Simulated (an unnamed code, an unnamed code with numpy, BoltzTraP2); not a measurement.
# Strain and the band edges of AlBP2 (invented, CuAu-ordered zincblende type), part 2 of 2

Aim: how do the band edges of AlBP2 (invented, CuAu-ordered zincblende type) move and split under small strains? The cell was relaxed beforehand at this level; its volume lies 6.2 % over that of the starting entry.

unnamed code; DFT PBEsol, scalar-relativistic, plane waves, PAW.

So far. Step 5 (Strained cell: uniform, -0.5 %): The pressure is 1.82 GPa.

## Step 9: Strained cell: along z, -0.5 %

The same strain reversed: the difference of the two runs gives the linear term.

The cell differs from the one that the last finished run ended in (c 5.243 → 5.191 Å).

The input, input.yaml:

```yaml
crystal:
  lattice:
    - [3.4690233601, 0.0, 0.0]
    - [0.0, 3.4690233601, 0.0]
    - [0.0, 0.0, 5.1908996584]
  atoms:
    - { symbol: B, position: [0.0, 0.0, 0.0] }
    - { symbol: Al, position: [0.5, 0.5, 0.5] }
    - { symbol: P, position: [0.0, 0.5, 0.2066937654] }
    - { symbol: P, position: [0.5, 0.0, 0.7933062346] }
kpoints:
  mp_grid: { grid: [8, 8, 6] }
hamiltonian:
  xc: pbesol
scf:
  occupations: { method: gaussian, width: 0.01 }
  n_extra_bands: 8
output:
  forces: true
  stress: true
  eigenvalues: true
  eigenstates:
    kpoints:
      - [-0.419478409, -0.419478409, 0.0]
      - [-0.419478409, 0.419478409, 0.0]
      - [0.0, 0.0, 0.0]
      - [0.0, 0.5, 0.5]
      - [0.5, 0.0, 0.5]
      - [0.0, 0.0, 0.0]
  write_potential: true
  volumetric_format: npy
relax:
  adjacent_minimum: "off"
  f_tol: 0.002
  max_steps: 30
```

The run is started by

```console
> dft run input.yaml --threads 2 --pin off --max-ram 5120MiB --backend cpu --events-out ev --progress --plain --runs-dir out
```

Numbers of over 12 decimals in the logs are rounded to 6 here.

Log:

```text
[...]
Crystal: 4 atoms, lattice volume = 62.468 Å³
Basis set: ecut = 420 eV, 1237 PW (Γ), exchange–correlation on 48×48×72 points (8 copies of the dense FFT grid, shifted against one another)
Bands: 16, of which v1, the nominal top of the filled ones, is band 8 counted from 1 (7 counted from 0)
Symmetry: 8 space group operations
[...]
--- Relaxed structure (1 steps of the walk, 1 accepted, 0 SCFs on fresh bases) ---
  F+E_penalty+E_count = -2158.27973359 eV   max|allowed force component| = 1.954e-4 eV/Å
  atoms:
    - { symbol: B, position: [0.0, 0.0, 0.0] }
    - { symbol: Al, position: [0.500000, 0.500000, 0.500000] }
    - { symbol: P, position: [0.0, 0.500000, 0.2066937654] }
    - { symbol: P, position: [0.500000, 0.0, 0.7933062346] }
[key lines of the parts left out:]
SCF converged after 6 iterations
Free energy (F): -2158.279734 eV
Fermi energy:    7.794451 eV
P = ⅓ Tr σ = 0.6636 GPa (6.636 kbar)
```

Run time: 3.5 s. Hardware: 2 threads of AMD EPYC 7R43, shared host; peak memory 0.43 GiB.

From the run's Fermi level; bands 1 to 8 are filled. Levels at the listed points:

| k1 | k2 | k3 | band 6 (eV) | band 7 (eV) | band 8 (eV) | band 9 (eV) | band 10 (eV) | band 11 (eV) |
| --- | --- | --- | --- | --- | --- | --- | --- | --- |
| -0.4195 | -0.4195 | 0 | -4.412 | -3.909 | -3.228 | 0.2382 | 1.061 | 1.161 |
| -0.4195 | 0.4195 | 0 | -4.412 | -3.909 | -3.228 | 0.2382 | 1.061 | 1.161 |
| 0 | 0 | 0 | -0.8841 | -0.2823 | -0.2823 | 0.2822 | 0.6502 | 3.035 |
| 0 | 0.5 | 0.5 | -2.226 | -2.146 | -0.8298 | 0.9533 | 2.55 | 2.851 |
| 0.5 | 0 | 0.5 | -2.226 | -2.146 | -0.8298 | 0.9533 | 2.55 | 2.851 |
| 0 | 0 | 0 | -0.8841 | -0.2823 | -0.2823 | 0.2822 | 0.6502 | 3.035 |

## Step 10: Deformation potentials

Levels of different cells share no zero. Differences between bands need none; single edges are taken against the potential at the nuclei.

This step: DFT PBEsol, scalar-relativistic, plane waves, PAW (unnamed code with numpy post-processing).

Numbers from this step:

```yaml
modulus_for_uniform_scaling_voigt: 116.6 GPa
conduction_volume_potential: 3.161 eV, from the electrostatic potential at the nuclei
valence_volume_potential: 0.268 eV, from the electrostatic potential at the nuclei
longitudinal_constants: 224, 224, 238.2 GPa, along x, y and z of the run's Cartesian frame, ions relaxed
effective_acoustic_potentials: 3.27, 5.03 eV, electrons and holes, as the scattering model takes them: the volume part, with a shear part where a uniaxial potential or b and d were obtained; below cubic symmetry the r.m.s. over the strain directions that were run, each counted once
bulk_modulus: 115 GPa
volume_deformation_potential_of_the_gap: 2.893 eV, dE_gap/dlnV
pressure_coefficient_of_the_gap: -32.4 meV/GPa
```

Central differences at +-0.005; hydro per unit volume strain; mean over a degenerate set; potential at the nuclei: smooth potential under a Gaussian of 0.2 Å, mean over atoms; neither reference gives absolute potentials. Deformation, by row:

| strain | band | point | kx (Å⁻¹) | ky (Å⁻¹) | kz (Å⁻¹) | dE/d(strain), from the electrostatic potential at the nuclei (eV) | the same from the deepest semicore band (eV) | lowest branch less the mean (eV) | highest branch less the mean (eV) |
| --- | --- | --- | --- | --- | --- | --- | --- | --- | --- |
| hydro | conduction | Γ-M 0.84 | -0.76 | -0.76 | 0 | 3.161 | - | - | - |
| hydro | conduction | Γ | 0 | 0 | 0 | 2.933 | - | - | - |
| hydro | conduction | R | 0 | -0.906 | -0.602 | -1.569 | - | - | - |
| hydro | valence | Γ | 0 | 0 | 0 | 0.268 | - | 0 | 0 |
| xx | conduction | Γ-M 0.84 | -0.76 | -0.76 | 0 | 4.614 | - | - | - |
| xx | conduction | Γ | 0 | 0 | 0 | -0.207 | - | - | - |
| xx | conduction | R | 0 | -0.906 | -0.602 | -5.956 | - | - | - |
| xx | conduction | R | -0.906 | 0 | -0.602 | 4.496 | - | - | - |
| xx | valence | Γ | 0 | 0 | 0 | -1.498 | - | -5.796 | 5.796 |
| zz | conduction | Γ-M 0.84 | -0.76 | -0.76 | 0 | 0.266 | - | - | - |
| zz | conduction | Γ | 0 | 0 | 0 | 9.217 | - | - | - |
| zz | conduction | R | 0 | -0.906 | -0.602 | -3.237 | - | - | - |
| zz | valence | Γ | 0 | 0 | 0 | 3.831 | - | 0 | 0 |

One per cent more volume, by uniform scaling, moves the gap of 0.50 eV by +29 meV.

## Step 11: Summary of results

| Item | Value |
| --- | --- |
| modulus for uniform scaling (Voigt) | 116.6 GPa |
| conduction volume potential | 3.161 eV, from the electrostatic potential at the nuclei |
| valence volume potential | 0.268 eV, from the electrostatic potential at the nuclei |
| longitudinal constants | 224, 224, 238.2 GPa, along x, y and z of the run's Cartesian frame, ions relaxed |
| effective acoustic potentials | 3.27, 5.03 eV, electrons and holes, as the scattering model takes them: the volume part, with a shear part where a uniaxial potential or b and d were obtained; below cubic symmetry the r.m.s. over the strain directions that were run, each counted once |
| bulk modulus | 115 GPa |
| volume deformation potential of the gap | 2.893 eV, dE_gap/dlnV |
| pressure coefficient of the gap | -32.4 meV/GPa |

**Reading.** The gap changes by 2.89 eV per unit of uniform volume strain, and by -32 meV per GPa of hydrostatic pressure. Uniform shrinking of the cell narrows the gap. Pressure strains the axes unevenly, so the pressure coefficient follows from the strain along each axis and is not the volume potential over the bulk modulus. Differences between bands need no reference. Shifts of a single edge depend on the reference, and the one used here is not absolute. The structure was built on a prototype and is not known to exist; its stability against other structures was not tested. Below cubic symmetry pressure strains the axes unequally, so the pressure coefficient is built from the potentials along the axes and differs from −a/B.

[Launcher and loader lines and one remark on files are left out of these logs.]

[Logs are printed without paths, hosts, clocks, repeated set-up lines and the standing remarks that a program may print on its own settings, such as how far it seeks lower states.]

[Hosts, paths, dates, database ids (printed as entryN), source tags and the programs' standing remarks are cut or masked in the printed files.]
